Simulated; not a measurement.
# Residual resistivity of an alloy: Au(111) with 4 layers of random Au-Rh, 2x2, part 2 of 2

How strongly does chemical disorder scatter in Au(111) with 4 layers of random Au-Rh, 2x2?

unnamed code; plane-wave DFT, PBE, PAW files; ballistic transport by layer matching (Landauer), zero bias; PAW set soft_1.

So far. Step 3 (With 8 alloy layers): Over the solved energies the transmission per spin lies between 1.44 and 1.64, out of 3.18 channels of the lead on average (up to 3.21).

## 4. With 12 alloy layers

In 12 layers a share of 0.125 of the sites is given to Rh at random. A fresh draw is used; the growth of the resistance with length is what counts.

System of this step: Au(111) with 12 layers of random Au-Rh, 2x2. The cell holds 72 atoms: 66 Au and 6 Rh. Cell: a = 5.768 Å, b = 5.768 Å, c = 42.382 Å, α = 90.0°, β = 90.0°, γ = 120.0°. It derives from Au. Regions: lead, 24 atoms (24 Au); scattering region, 48 atoms (42 Au and 6 Rh). The structure is stacked along c, and the current runs across the ab planes.

Input file input.yaml:

```yaml
crystal:
  lattice:
    - [5.7675164607, 0.0, 0.0]
    - [-2.8837582304, 4.9948157718, 0.0]
    - [0.0, 0.0, 42.3824172358]
  atoms:
    - { symbol: Au, position: [0.0, 0.0, 0.0277777778] }
    - { symbol: Au, position: [0.0, 0.5, 0.0277777778] }
    - { symbol: Au, position: [0.5, 0.0, 0.0277777778] }
    - { symbol: Au, position: [0.5, 0.5, 0.0277777778] }
    - { symbol: Au, position: [0.1666666667, 0.3333333333, 0.0833333333] }
    - { symbol: Au, position: [0.1666666667, 0.8333333333, 0.0833333333] }
    - { symbol: Au, position: [0.6666666667, 0.3333333333, 0.0833333333] }
    - { symbol: Au, position: [0.6666666667, 0.8333333333, 0.0833333333] }
    - { symbol: Au, position: [0.3333333333, 0.1666666667, 0.1388888889] }
    - { symbol: Au, position: [0.3333333333, 0.6666666667, 0.1388888889] }
    - { symbol: Au, position: [0.8333333333, 0.1666666667, 0.1388888889] }
    - { symbol: Au, position: [0.8333333333, 0.6666666667, 0.1388888889] }
    - { symbol: Au, position: [0.0, 0.0, 0.1944444444] }
    - { symbol: Au, position: [0.0, 0.5, 0.1944444444] }
    - { symbol: Au, position: [0.5, 0.0, 0.1944444444] }
    - { symbol: Au, position: [0.5, 0.5, 0.1944444444] }
    - { symbol: Au, position: [0.1666666667, 0.3333333333, 0.25] }
    - { symbol: Au, position: [0.1666666667, 0.8333333333, 0.25] }
    - { symbol: Au, position: [0.6666666667, 0.3333333333, 0.25] }
    - { symbol: Au, position: [0.6666666667, 0.8333333333, 0.25] }
    - { symbol: Au, position: [0.3333333333, 0.1666666667, 0.3055555556] }
    - { symbol: Au, position: [0.3333333333, 0.6666666667, 0.3055555556] }
    - { symbol: Au, position: [0.8333333333, 0.1666666667, 0.3055555556] }
    - { symbol: Au, position: [0.8333333333, 0.6666666667, 0.3055555556] }
    - { symbol: Au, position: [0.0, 0.0, 0.3611111111] }
    - { symbol: Rh, position: [0.0, 0.5, 0.3611111111] }
    - { symbol: Au, position: [0.5, 0.0, 0.3611111111] }
    - { symbol: Au, position: [0.5, 0.5, 0.3611111111] }
    - { symbol: Au, position: [0.1666666667, 0.3333333333, 0.4166666667] }
    - { symbol: Au, position: [0.1666666667, 0.8333333333, 0.4166666667] }
    - { symbol: Au, position: [0.6666666667, 0.3333333333, 0.4166666667] }
    - { symbol: Rh, position: [0.6666666667, 0.8333333333, 0.4166666667] }
    - { symbol: Au, position: [0.3333333333, 0.1666666667, 0.4722222222] }
    - { symbol: Au, position: [0.3333333333, 0.6666666667, 0.4722222222] }
    - { symbol: Rh, position: [0.8333333333, 0.1666666667, 0.4722222222] }
    - { symbol: Au, position: [0.8333333333, 0.6666666667, 0.4722222222] }
    - { symbol: Au, position: [0.0, 0.0, 0.5277777778] }
    - { symbol: Rh, position: [0.0, 0.5, 0.5277777778] }
    - { symbol: Au, position: [0.5, 0.0, 0.5277777778] }
    - { symbol: Au, position: [0.5, 0.5, 0.5277777778] }
    - { symbol: Au, position: [0.1666666667, 0.3333333333, 0.5833333333] }
    - { symbol: Au, position: [0.1666666667, 0.8333333333, 0.5833333333] }
    - { symbol: Rh, position: [0.6666666667, 0.3333333333, 0.5833333333] }
    - { symbol: Au, position: [0.6666666667, 0.8333333333, 0.5833333333] }
    - { symbol: Au, position: [0.3333333333, 0.1666666667, 0.6388888889] }
    - { symbol: Au, position: [0.3333333333, 0.6666666667, 0.6388888889] }
    - { symbol: Au, position: [0.8333333333, 0.1666666667, 0.6388888889] }
    - { symbol: Au, position: [0.8333333333, 0.6666666667, 0.6388888889] }
    - { symbol: Au, position: [0.0, 0.0, 0.6944444444] }
    - { symbol: Rh, position: [0.0, 0.5, 0.6944444444] }
    - { symbol: Au, position: [0.5, 0.0, 0.6944444444] }
    - { symbol: Au, position: [0.5, 0.5, 0.6944444444] }
    - { symbol: Au, position: [0.1666666667, 0.3333333333, 0.75] }
    - { symbol: Au, position: [0.1666666667, 0.8333333333, 0.75] }
    - { symbol: Au, position: [0.6666666667, 0.3333333333, 0.75] }
    - { symbol: Au, position: [0.6666666667, 0.8333333333, 0.75] }
    - { symbol: Au, position: [0.3333333333, 0.1666666667, 0.8055555556] }
    - { symbol: Au, position: [0.3333333333, 0.6666666667, 0.8055555556] }
    - { symbol: Au, position: [0.8333333333, 0.1666666667, 0.8055555556] }
    - { symbol: Au, position: [0.8333333333, 0.6666666667, 0.8055555556] }
    - { symbol: Au, position: [0.0, 0.0, 0.8611111111] }
    - { symbol: Au, position: [0.0, 0.5, 0.8611111111] }
    - { symbol: Au, position: [0.5, 0.0, 0.8611111111] }
    - { symbol: Au, position: [0.5, 0.5, 0.8611111111] }
    - { symbol: Au, position: [0.1666666667, 0.3333333333, 0.9166666667] }
    - { symbol: Au, position: [0.1666666667, 0.8333333333, 0.9166666667] }
    - { symbol: Au, position: [0.6666666667, 0.3333333333, 0.9166666667] }
    - { symbol: Au, position: [0.6666666667, 0.8333333333, 0.9166666667] }
    - { symbol: Au, position: [0.3333333333, 0.1666666667, 0.9722222222] }
    - { symbol: Au, position: [0.3333333333, 0.6666666667, 0.9722222222] }
    - { symbol: Au, position: [0.8333333333, 0.1666666667, 0.9722222222] }
    - { symbol: Au, position: [0.8333333333, 0.6666666667, 0.9722222222] }
kpoints:
  mp_grid: { grid: [5, 5, 1] }
hamiltonian:
  xc: pbe
  pseudopotentials: { kind: paw, paw: { folder: soft_1 } }
scf:
  occupations: { method: fermi_dirac, width: 0.1 }
output:
  transmission:
    leads: [[0, 4]]
    kmesh: [10, 10]
    e_range: [-0.05, 0.05]
    de: 0.05
  write_potential: true
  write_density: true
  volumetric_format: npy
```

Run with:

```
dft run input.yaml --threads 4 --pin off --max-ram 15360MiB --backend cpu --events-out ev --progress --plain --runs-dir out
```

Numbers of over 12 decimals in the logs are rounded to 6 here.

Log:

```text
[...]
Crystal: 72 atoms, lattice volume = 1220.939 Å³
Basis set: ecut = 420 eV, 23937 PW (Γ)
Bands: 814, of which v1, the nominal top of the filled ones, is band 678 counted from 1 (677 counted from 0)
Symmetry: 1 space group operations
[...]
k-points: 13 of 25 (time reversal used)
[...]
SCF iter   1: F=—  HF=-906438.963677 eV  |F-HF|=—  |Δ(HF+E_count)|=         —  Δρ=1.02e-1  dr2=9.26e2  ethr=3.10e-3  ⟨swp⟩=4.0  Hψ=31396  notcnv=0  defer=220
[...]
SCF iter  15: F=-906393.436886 eV  HF=-906393.436886 eV  |F-HF|=1.44e-8  |Δ(HF+E_count)|=   1.40e-9  Δρ=2.29e-7  dr2=1.47e-8  ethr=7.37e-12  ⟨swp⟩=9.9  Hψ=41759  notcnv=0
SCF 1 converged in 15 iterations: F = -906393.436886 eV  dr2 = 1.47e-8
[...]
transmission: 318 of 3172 steps passed
transmission: 636 of 3172 steps passed
[...]
transmission: 3172 of 3172 steps passed
SCF converged after 15 iterations
Free energy (F): -906393.436886 eV
[...]
Internal energy: -906392.177312 eV  (E = F + TS)
E sigma→0 (E₀):  -906392.807099 eV
Entropy (-TS):   -1.259574 eV (-17.494 meV/atom)
Fermi energy:    20.285541 eV
[...]
--- Band table (eV; the first three rows and the last of 13) ---
  k-point 0: bands = [... 674 lower, 20.4060, 20.7309, 20.7566, 20.7770, 20.7874, 20.7972, 20.8182, 21.1606, ... 132 higher]
  k-point 1: bands = [... 674 lower, 20.1822, 20.2421, 20.2678, 20.2941, 20.3327, 20.3829, 20.3965, 20.4715, ... 132 higher]
  k-point 2: bands = [... 674 lower, 20.1751, 20.1903, 20.2021, 20.2423, 20.3234, 20.3608, 20.4788, 20.5139, ... 132 higher]
  k-point 12: bands = [... 674 lower, 20.0188, 20.0536, 20.1028, 20.1416, 20.1982, 20.2403, 20.2921, 20.4330, ... 132 higher]
--- Transmission ---
  basis      : 253 plane waves across, 61 finite elements along
  points     : 52, standing for a mesh of 10 x 10
[...]
channels       : 3.210000e0 a spin
[...]
junction   : crystal 0 to crystal 0, 1.66 to 41.68 Å
    transmission   : 1.516685e0 a spin
[...]
```

Elapsed: 18 min, on 4 threads of Intel Xeon Platinum 8488C (Sapphire Rapids), shared host; peak memory 9.9 GiB.

Numbers from this step:

| Property | Result |
| --- | --- |
| free energy | -906393.4369 eV |
| energy at zero smearing | -906392.8071 eV |
| Fermi energy | 20.29 eV |
| transmission per spin nearest the Fermi level | 1.517 |
| open channels per spin nearest the Fermi level | 3.21 |
| step of the lead's potential | 11.9 meV |

Per spin. Table of transmission, zone mean by energy, zero at the Fermi level:

```
energy (eV)  transmission, zone mean
    -0.0500                     1.43
     0.0000                     1.52
     0.0500                     1.64
```

Over the solved energies the transmission per spin lies between 1.43 and 1.64, out of 3.21 channels of the lead on average (up to 3.21).

## 5. The fit

This step: plane-wave DFT, PBE, PAW files; ballistic transport by layer matching (Landauer), zero bias; residual resistivity from the slope of the area resistance, atoms on the host's lattice; PAW set soft_1.

Numbers from this step:

```
resistivity           : 49.21 µΩ cm
intercept             : 0.03280 fΩ m²
scatter about the fit : 0.2066 fΩ m²
```

Resistance, by row:

```
run  length (Å)      T  channels N  RA (fΩ m²)
 n4       9.418  2.465        3.21      0.3502
 n8       18.84  1.536       3.183       1.252
n12       28.25  1.527        3.21       1.277
```

The area resistance by length of the alloy:

```
length of the alloy (Å)  area resistance (fΩ m²)
                   9.42                    0.350
                  18.84                     1.25
                  28.25                     1.28
```

The area resistance goes from 0.35 to 1.3 fΩ m² between 9.4 and 28.3 Å, a slope of 49 µΩ cm.

By hand from the end points: (1.277 − 0.3502) fΩ m² / (28.25 − 9.42) Å = 49 µΩ cm, since 1 fΩ m² per Å is 1000 µΩ cm.

## 6. Summary of results

```
resistivity from the slope  : 49.2 µΩ cm
area resistance over 9.42 Å : 0.350 fΩ m²
area resistance over 18.8 Å : 1.25 fΩ m²
area resistance over 28.3 Å : 1.28 fΩ m²
```

**Reading.** The slope gives 49 µΩ cm. The points scatter by 0.21 fΩ m² about the line, with one random draw a length in a 2x2 cell, so the slope is a rough value. Read with a model of isotropic scattering on a spherical Fermi surface and the lead's 0.86×10¹⁵ S/m², this slope means a mean free path near 18 Å; over these lengths the model's slope is within 3 % of its bulk resistivity. The draw over the shortest length came out nearly ordered, with 8 symmetry operations, so that point is a poor sample of a random alloy. The atoms sit on the host's lattice, so scattering by size misfit is left out. Spin-orbit coupling is left out, which matters for Au.

[Logs are printed without paths, hosts, clocks, repeated set-up lines and the standing remarks that a program may print on its own settings, such as how far it seeks lower states.]

[Hosts, paths, dates, database ids (printed as entryN), source tags and the programs' standing remarks are cut or masked in the printed files.]
